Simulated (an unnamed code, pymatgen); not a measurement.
**What cell gives these lines?**

A single-phase powder gives the lines below with neutrons of λ = 1.494 Å. It contains Rh, Cr and S.

The pattern is calculated, not measured: kinematic powder neutron diffraction, constant wavelength, bound coherent scattering lengths of natural elements, Lorentz factor 1/(sin² θ cos θ), nuclear scattering alone (pymatgen; isotropic B of 1.15 Å² (Rh), 1.27 Å² (Cr) and 1.97 Å² (S)). Listed are lines of intensity 1 or more between 10° and 55°.

2θ in degrees (relative intensity): 15.566 (66), 16.410 (2.4), 18.347 (2.5), 25.619 (1.3), 26.363 (1.2), 30.036 (1.2), 30.116 (1.9), 30.577 (31), 31.401 (15), 37.090 (100), 37.186 (50), 39.879 (17), 40.955 (1.6), 40.977 (1.0), 41.651 (7.6), 47.942 (5.3), 48.207 (7.1), 48.619 (14), 52.368 (48), 52.645 (24), 54.267 (22), 54.681 (44)

Q: What are the crystal system, the lattice parameters and the possible space groups?

The lines index on monoclinic axes, where 1/d² = h²a*² + k²b*² + l²c*² + 2hl a*c* cos β*. Least squares over the listed lines gives a*² = 0.036502, b*² = 0.088092, c*² = 0.032866 and 2a*c* cos β* = 0.023820 Å⁻².

| 2θ (°) | 1/d² obs | hkl | 1/d² calc |
| --- | --- | --- | --- |
| 15.566 | 0.03287 | 001 | 0.03287 |
| 16.410 | 0.03650 | 100 | 0.03650 |
| 18.347 | 0.04555 | 1 0 -1 | 0.04555 |
| 25.619 | 0.08809 | 010 | 0.08809 |
| 26.363 | 0.09319 | 101 | 0.09319 |
| 30.036 | 0.12033 | 1 0 -2 | 0.12033 |
| 30.116 | 0.12096 | 011 | 0.12096 |
| 30.577 | 0.12460 | 110 | 0.12459 |
| 31.401 | 0.13123 | 2 0 -1 | 0.13123 |
| 37.090 | 0.18128 | 111 | 0.18128 |
| 37.186 | 0.18219 | 2 0 -2 | 0.18219 |
| 39.879 | 0.20842 | 1 1 -2 | 0.20842 |
| 40.955 | 0.21933 | 2 1 -1 | 0.21933 |
| 40.977 | 0.21955 | 012 | 0.21956 |
| 41.651 | 0.22651 | 201 | 0.22651 |
| 47.942 | 0.29580 | 003 | 0.29580 |
| 48.207 | 0.29888 | 2 0 -3 | 0.29888 |
| 48.619 | 0.30370 | 112 | 0.30370 |
| 52.368 | 0.34893 | 1 1 -3 | 0.34893 |
| 52.645 | 0.35237 | 020 | 0.35237 |
| 54.267 | 0.37275 | 202 | 0.37275 |
| 54.681 | 0.37802 | 3 1 -1 | 0.37801 |

Cell: a = 5.5740 Å, b = 3.3692 Å, c = 5.8742 Å, β = 110.11°; volume 103.6 Å³. Other choices of a and c in the same plane describe the same lattice.

In the true structure no condition holds for general hkl: the lattice is primitive. The space group sets no further condition on zones or rows. Absences alone leave P2, Pm and P2/m; intensities must choose among them.

The lines alone don't give the cell's content. In the model, 1 formula unit of CrRhS4 fills the cell, 17.3 Å³ a site, density 4.54 g/cm³.

Structure used (CrRhS4, P2/m (no. 10)):

| site | atom | x | y | z |
| --- | --- | --- | --- | --- |
| 1g | Rh | 1/2 | 0 | 1/2 |
| 1f | Cr | 0 | 1/2 | 1/2 |
| 2m | S | 0.7562 | 0 | 0.2541 |
| 2n | S | 0.2478 | 1/2 | 0.2539 |

A made-up structure: cell and coordinates come from a PBEsol relaxation of a made-up starting structure.

Wall times of the underlying runs (CrRhS4), all on 4 threads of Arm Neoverse V2, shared host:

| program | run | level | atoms | k-mesh | cutoff | wall time |
| --- | --- | --- | --- | --- | --- | --- |
| pymatgen | neutron powder pattern | – | – | – | – | 1 s |
| unnamed code | cell relaxation | PBEsol, spin-polarised | 6 | 5×7×5 | 420 eV | 50 s |

[A formula made up here can match a known compound.]
